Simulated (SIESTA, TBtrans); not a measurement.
# 17 atomic layers of ZnS(001), S-terminated, between Pt(100) leads (relaxed at zero bias, lead layers held): electron transport, part 2 of 2

Which level of theory is enough for the transmission of 17 atomic layers of ZnS(001), S-terminated, between Pt(100) leads (relaxed at zero bias, lead layers held)? The current runs along the third cell vector; the first and last atoms are layers of the leads.

SIESTA 5.4.2 and TBtrans 5.4.2; PBE, numerical atomic orbitals (DZP), PseudoDojo norm-conserving files converted to PSML; other levels are named step by step (the session's first sound run).

So far, conductance (G₀): step 5 (transmission at zero bias, case PBE, DZP, periodic) 2.3e-4. Also open channels of the lead: step 5 4.12.

## 6. The junction at zero bias, case basis SZP

This step: PBE, numerical atomic orbitals (SZP), PseudoDojo norm-conserving files converted to PSML; periodic run of the junction (SIESTA 5.4.2).

Changed here: basis SZP. A smaller basis is cheaper as a rule and a larger one more complete; the conductance shows what that is worth. The electrode was run again at this level first.

The input, DEV.fdf:

```
SystemLabel DEV
NumberOfAtoms 43
NumberOfSpecies 3
%block ChemicalSpeciesLabel
  1 78 Pt
  2 16 S
  3 30 Zn
%endblock ChemicalSpeciesLabel
LatticeConstant 1.0 Ang
%block LatticeVectors
  3.970000 0.000000 0.000000
  0.000000 3.970000 0.000000
  0.000000 0.000000 48.034636
%endblock LatticeVectors
AtomicCoordinatesFormat Ang
%block AtomicCoordinatesAndAtomicSpecies
  0.000000 0.000000 0.992500 1
  1.985000 1.985000 0.992500 1
  1.985000 0.000000 2.977500 1
  0.000000 1.985000 2.977500 1
  0.000000 0.000000 4.962500 1
  1.985000 1.985000 4.962500 1
  1.985000 0.000000 6.947500 1
  0.000000 1.985000 6.947500 1
  -0.000000 -0.000000 8.952429 1
  1.985000 1.985000 8.867203 1
  1.985000 0.000000 10.835902 1
  0.000000 1.985000 11.035733 1
  -0.000000 0.000000 12.463396 2
  1.985000 0.000000 13.781678 3
  1.985000 1.985000 15.090174 2
  -0.000000 1.985000 16.407995 3
  0.000000 -0.000000 17.726290 2
  1.985000 0.000000 19.050781 3
  1.985000 1.985000 20.374612 2
  0.000000 1.985000 21.699859 3
  0.000000 0.000000 23.025278 2
  1.985000 -0.000000 24.350899 3
  1.985000 1.985000 25.676175 2
  0.000000 1.985000 26.999702 3
  -0.000000 0.000000 28.323384 2
  1.985000 0.000000 29.641461 3
  1.985000 1.985000 30.959015 2
  0.000000 1.985000 32.267295 3
  0.000000 0.000000 33.589055 2
  1.985000 -0.000000 35.015544 1
  0.000000 1.985000 35.214222 1
  -0.000000 0.000000 37.102515 1
  1.985000 1.985000 37.188500 1
  1.985000 0.000000 39.120196 1
  0.000000 1.985000 39.108675 1
  0.000000 0.000000 41.087136 1
  1.985000 1.985000 41.087136 1
  1.985000 0.000000 43.072136 1
  0.000000 1.985000 43.072136 1
  0.000000 0.000000 45.057136 1
  1.985000 1.985000 45.057136 1
  1.985000 0.000000 47.042136 1
  0.000000 1.985000 47.042136 1
%endblock AtomicCoordinatesAndAtomicSpecies
XC.Functional GGA
XC.Authors PBE
PAO.BasisSize SZP
PAO.EnergyShift 0.01 Ry
PAO.SplitNorm 0.15
Mesh.Cutoff 300 Ry
ElectronicTemperature 300 K
Spin non-polarized
MaxSCFIterations 200
SCF.MustConverge true
SCF.DM.Tolerance 0.0001
SCF.H.Tolerance 0.001 eV
SCF.Mixer.Method Pulay
SCF.Mixer.Weight 0.05
SCF.Mixer.History 10
WriteMullikenPop 1
%block kgrid.MonkhorstPack
  8 0 0 0.0
  0 8 0 0.0
  0 0 2 0.0
%endblock kgrid.MonkhorstPack
%block TS.Elecs
  Left
  Right
%endblock TS.Elecs
%block TS.Elec.Left
  HS ELEC.TSHS
  DM-init bulk
  chemical-potential Left
  semi-inf-direction -A3
  electrode-position 1
  bulk true
  Eta 0.0001 eV
  Out-of-core true
  tbt.Out-of-core false
%endblock TS.Elec.Left
%block TS.Elec.Right
  HS ELEC.TSHS
  DM-init bulk
  chemical-potential Right
  semi-inf-direction +A3
  electrode-position end -1
  bulk true
  Eta 0.0001 eV
  Out-of-core true
  tbt.Out-of-core false
%endblock TS.Elec.Right
%block TS.ChemPots
  Left
  Right
%endblock TS.ChemPots
%block TS.ChemPot.Left
  mu V/2
  contour.eq
    begin
      C-Left
      T-Left
    end
%endblock TS.ChemPot.Left
%block TS.Contour.C-Left
  part circle
  from -150.0 eV + V/2 to -10 kT + V/2
  points 40
  method g-legendre
%endblock TS.Contour.C-Left
%block TS.Contour.T-Left
  part tail
  from prev to inf
  points 10
  method g-fermi
%endblock TS.Contour.T-Left
%block TS.ChemPot.Right
  mu -V/2
  contour.eq
    begin
      C-Right
      T-Right
    end
%endblock TS.ChemPot.Right
%block TS.Contour.C-Right
  part circle
  from -150.0 eV - V/2 to -10 kT - V/2
  points 40
  method g-legendre
%endblock TS.Contour.C-Right
%block TS.Contour.T-Right
  part tail
  from prev to inf
  points 10
  method g-fermi
%endblock TS.Contour.T-Right
TS.Elecs.Neglect.Principal true
TS.Contours.Eq.Pole 2.5 eV
%block TS.Contours.nEq
  neq
%endblock TS.Contours.nEq
%block TS.Contour.nEq.neq
  part line
  from -|V|/2 - 5 kT to |V|/2 + 5 kT
  delta 0.02 eV
  method mid-rule
%endblock TS.Contour.nEq.neq
Diag.ParallelOverK true
SaveElectrostaticPotential true
DM.UseSaveDM true
SolutionMethod diagon
TS.HS.Save true
```

Launch:

```console
OMP_NUM_THREADS=1 mpirun -n 4 siesta DEV.fdf > szp.scf0.out
```

Run time: 15 min. Hardware: 4 MPI ranks of Arm Neoverse N1, shared host; peak memory 1.3 GiB.

This step gave:

| Property | Result |
| --- | --- |
| free energy | -140551.7856 eV |
| Fermi energy | -1.734 eV |
| orbitals | 523 |
| lead step | -0.01721 eV |

Counted from each run's Fermi level, the end layer's on-site energies lie 0.017 eV from those of the bulk electrode, a small step on average. The largest force on an atom between the electrode layers is 0.54 eV/Å.

## 7. T(E) at 0 V, case basis SZP

This step: PBE, numerical atomic orbitals (SZP), PseudoDojo norm-conserving files converted to PSML; Hamiltonian of the periodic cell between leads' self-energies (TBtrans 5.4.2).

The input, TBT.fdf:

```
TS.Voltage 0 eV
TBT.HS DEV.TSHS
%block TBT.k
  14 0 0 0.0
  0 14 0 0.0
  0 0 1 0.0
%endblock TBT.k
%block TBT.Contour.line
  from -1.02 eV to 1.02 eV
  delta 0.04 eV
  method mid-rule
%endblock TBT.Contour.line
TBT.T.Bulk true
TBT.DOS.Gf true
TBT.T.Eig 0
TBT.Elecs.Eta 0.0001 eV
%include DEV.fdf
```

Launch:

```console
OMP_NUM_THREADS=1 mpirun -n 4 tbtrans TBT.fdf > szp.tbt0.out
```

It took 4.5 min on 4 MPI ranks; peak memory 0.2 GiB.

This step gave:

- transmission at the Fermi level: 2.68e-7
- open channels of the lead: 4.175
- conductance: 2.88e-7 G₀
- conductance per area: 1.42e8 S/m²

One spin. Transmission against energy, zero at the Fermi level:

energy (eV), transmission and a bar from the least value:
```
   -1.000    0.00000 ##############################
   -0.920    0.00000 ####################
   -0.800    0.00000 #########
   -0.720    0.00000 ########
   -0.600    0.00000 ##
   -0.520    0.00000 #
   -0.440    0.00000 
   -0.320    0.00000 #
   -0.240    0.00000 ##
   -0.160    0.00000 ######
   -0.040    0.00000 ##
    0.000    0.00000 ###
    0.040    0.00000 #####
    0.120    0.00000 #####################
    0.160    0.00000 ##########
    0.240    0.00000 ############
    0.320    0.00000 #####
    0.440    0.00000 #######
    0.520    0.00000 #######
    0.600    0.00000 ######
    0.720    0.00000 ########
    0.800    0.00000 ###########
    0.920    0.00000 ##################
    1.000    0.00000 #########################
```

The conductance is 2.9e-7 G0, 0.0013 times that of the case PBE, DZP, periodic. Per area that is a resistance of 7055 Ω µm².

## 8. The ladder of levels

This step: transmission of one junction over levels of basis, functional and code, with cost (SIESTA post-processed).

The levels are set side by side. They share one geometry, unless a row names other leads, so they differ by the settings that each row names.

Times from shared hosts. Ladder, by row:

```csv
level,program,"T at E_F, sum over listed spins",conductance (G0),r.m.s. of T(E) from the first row,"core-minutes, all zero-bias steps"
"PBE, DZP, periodic",TBtrans,2.17e-4,2.28e-4,0,206.2
basis SZP,TBtrans,2.68e-7,2.88e-7,0.01093,81.04
```

1e-10 stands for smaller values and for energies where a level's lead has no channel. The transmission by energy, zero at the Fermi level:

```csv
energy (eV),"PBE, DZP, periodic",basis SZP
-1.000,4.2e-5,8.7e-7
-0.920,4.2e-5,6.4e-7
-0.880,4.2e-5,5.4e-7
-0.800,4.2e-5,4.0e-7
-0.720,4.3e-5,3.7e-7
-0.640,4.5e-5,2.6e-7
-0.600,4.7e-5,2.5e-7
-0.520,5.1e-5,2.2e-7
-0.440,5.7e-5,2.0e-7
-0.360,6.6e-5,2.0e-7
-0.320,7.1e-5,2.1e-7
-0.240,8.6e-5,2.4e-7
-0.160,1.1e-4,3.3e-7
-0.120,1.3e-4,2.6e-7
-0.040,1.6e-4,2.4e-7
0.000,2.2e-4,2.7e-7
0.040,2.7e-4,3.0e-7
0.120,6.3e-4,6.6e-7
0.160,6.3e-4,4.2e-7
0.240,0.00243,4.6e-7
0.320,0.00201,3.2e-7
0.360,0.00186,2.3e-7
0.440,0.00437,3.5e-7
0.520,0.00688,3.5e-7
0.600,0.00867,3.3e-7
0.640,0.0125,3.4e-7
0.720,0.0232,3.9e-7
0.800,0.0200,4.5e-7
0.880,0.0261,5.4e-7
0.920,0.0323,6.0e-7
1.000,0.0280,7.6e-7
```

## 9. Results

| Quantity | Value |
| --- | --- |
| conductance, PBE, DZP, periodic | 2.3e-4 G₀ |
| conductance, basis SZP | 2.9e-7 G₀ |
| largest force component left on a free atom in the relaxation shown, at its settings | 0.0753 eV/Å |

In words: The conductance is 2.3e-4 G0 by PBE, DZP, periodic and spans 2.9e-7 (basis SZP) to 2.3e-4 G0 (PBE, DZP, periodic) over the 2 levels of the ladder counted here; side tests aren't counted. So the choice decides the result. In the case PBE, DZP, periodic the junction passes 0.0056 % of what the lead's channels allow, which is tunnelling. Among rungs that give a conductance the cost spans 81 to 206 core-minutes on shared hosts, where costs within about 30 % count as alike and the number of cycles enters too; no other level comes within 10 % of the conductance by PBE, DZP, periodic. In the case basis SZP T(E) doesn't run one way near the Fermi level; it lies from 2.4e-7 to 4.1e-7 within 0.08 eV. The transverse mesh and the energy step were not refined, so the conductance is not shown to be converged. The barrier is strained to the lead's lattice, with one termination and registry; semilocal functionals give it too small a gap. Spin-orbit coupling is left out. Of the session's 8 records, 1 is not shown: repeated electrode runs and relaxations, cycles of the same form as earlier ones, some side tests of settings, or summaries that rest on unsound runs.

[Logs are printed without paths, hosts, clocks, repeated set-up lines and the standing remarks that a program may print on its own settings, such as how far it seeks lower states.]

[Hosts, paths, dates, database ids (printed as entryN), source tags and the programs' standing remarks are cut or masked in the printed files.]
